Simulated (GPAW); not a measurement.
Computed results, one entry a study.

**W2CO2 MXene monolayer in an electric field**

The cell holds 5 atoms: 2 O, 2 W and 1 C. Cell: a = 3.095 Å, b = 3.095 Å, c = 18.502 Å, α = 90.0°, β = 90.0°, γ = 120.0°. Vacuum lies along c.

```
method                                         : GPAW, PAW setups; slab in vacuum (and 2 further levels or steps)
program                                        : GPAW 26.7.0
settings of one run                            : mode pw, cutoff 500 eV, PBE, k mesh (12, 12), fermi-dirac smearing, smearing width 0.05 eV, nbands 160, dipole on, probe 4.8 Å, vac 7 Å
cost                                           : 9 runs, 40 min in all on 1 thread of Arm Neoverse V1, shared host (the runs of this entry)
notes                                          : The layer’s cell and atoms come from the relaxation; spin-orbit coupling and temperature are left out.
work function, upper and lower face            : 5.797 and 5.804 eV
dipole along the normal                        : 4.1e-4 e Å
induced dipole per field                       : 0.251 e Å per V/Å
out-of-plane polarisability per area, α/(ε0 A) : 5.47 Å
```

The field induces 0.251 e Å per V/Å, a polarisable thickness α/(ε0 A) of 5.47 Å beside 4.50 Å between the outermost nuclei. A perfect conductor would give the distance between its two image planes; a dielectric of thickness t gives t(1 - 1/ε). The induced dipole is linear in the field over this range.

[Logs are printed without paths, hosts, clocks, repeated set-up lines and the standing remarks that a program may print on its own settings, such as how far it seeks lower states.]

[Hosts, paths, dates, database ids (printed as entryN), source tags and the programs' standing remarks are cut or masked in the printed files.]
